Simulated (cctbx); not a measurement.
**Diagnosing a refinement**

Cell a = 6.6080 Å, b = 9.6550 Å, c = 7.0690 Å, α = 90.00°, β = 90.00°, γ = 90.00°; space group Cmcm (no. 63). The compound is FePS2O2.

The data are simulated with cctbx, not measured: synchrotron X-rays, λ = 0.4959 Å, to d = 0.75 Å, 80 % of the full sphere, strongest reflection 5000 counts, noise from counting, a 6 % proportional error and a noise floor of 15 counts (s.d.); no absorption.

An anisotropic refinement with weights 1/σ² prints:

```text
Rint 0.075, 326 unique reflections to 0.75 A
cycle     R1     wR2    GooF  max shift (A)
   1  0.0413  0.0986   1.790   0.00305
   2  0.0251  0.0641   1.165   0.00000
final R1 0.0251 wR2 0.0641 GooF 1.165  parameters 20  data/parameter 16.3
atom        x        y        z      Ueq    occ   su(xyz)  su(Uiso or U11)
Fe1    0.00000  0.00000  0.50000   0.0053  1.000  0.00000  0.0004
P1     0.23705  0.97026  0.25000   0.0007  1.000  0.00016  0.0005  NPD
S1     0.50000  0.14158  0.75000   0.0140  1.000  0.00017  0.0008
O1     0.50000  0.74443  0.47342   0.0082  1.000  0.00048  0.0015
difference map: max 0.93 min -1.35 rms 0.25
Q1    0.0000  0.0466  0.2500    4    0.97  1.73 A from P1
Q2    0.0929  0.4360  0.2500    8    0.91  0.97 A from S1
Q3    0.2230  0.4499  0.2500    8    0.78  0.33 A from P1
Q4    0.2135  0.4248  0.6283   16    0.74  1.37 A from P1
Q5    0.0000  0.2392  0.2500    4    0.70  1.15 A from S1
Q6    0.2222  0.4815  0.1750   16    0.68  0.60 A from P1
```

**Question.** Can this result stand? If not, what is the likely fault?

Mend it. The fault: elements exchanged: S1 is P and P1 is S. Against the right model at the same level, R1 goes from 0.0217 to 0.0251 and GooF from 0.93 to 1.17, U of P1 shrinks from 0.0033 to 0.0007 Å² and P1 goes non-positive-definite. S1 has 1 electron too many and its U swells to shed them, as expected (near an absorption edge f′ can widen the mismatch well beyond the difference in Z); P1 has 1 electron too few and its U shrinks to make up, as expected (near an absorption edge f′ can widen the mismatch well beyond the difference in Z).

The compound is FePS2O2. The right model at the same level gives:

```text
Rint 0.075, 326 unique reflections to 0.75 A
cycle     R1     wR2    GooF  max shift (A)
   1  0.0241  0.0591   1.073   0.00087
   2  0.0217  0.0510   0.926   0.00000
final R1 0.0217 wR2 0.0510 GooF 0.926  parameters 20  data/parameter 16.3
atom        x        y        z      Ueq    occ   su(xyz)  su(Uiso or U11)
Fe1    0.00000  0.00000  0.50000   0.0051  1.000  0.00000  0.0003
S1     0.23708  0.97029  0.25000   0.0033  1.000  0.00012  0.0004
P1     0.50000  0.14168  0.75000   0.0111  1.000  0.00013  0.0006
O1     0.50000  0.74435  0.47312   0.0079  1.000  0.00038  0.0012
difference map: max 1.00 min -1.33 rms 0.23
Q1    0.0881  0.4304  0.2500    8    1.01  0.91 A from P1
Q2    0.0000  0.0470  0.2500    4    1.01  1.73 A from S1
Q3    0.0000  0.2418  0.2500    4    0.74  1.12 A from P1
Q4    0.2134  0.4243  0.6263   16    0.74  1.38 A from S1
Q5    0.0000  0.1862  0.5960    8    0.68  1.03 A from O1
Q6    0.0960  0.1951  0.2500    8    0.62  1.70 A from P1
```

This is a model crystal, built by substitution and not relaxed, with assumed displacement parameters.

Measured cost of the runs behind these results (cctbx, FePS2O2), all on 1 thread of AMD EPYC 7R43 (Zen 3), shared host:

| run | wall time |
| --- | --- |
| refinement | 2.2 s |
| refinement (altered settings) | 1.9 s |

[Middle refinement cycles are left out of these outputs.]

[Logs are printed without paths, hosts, clocks, repeated set-up lines and the standing remarks that a program may print on its own settings, such as how far it seeks lower states.]
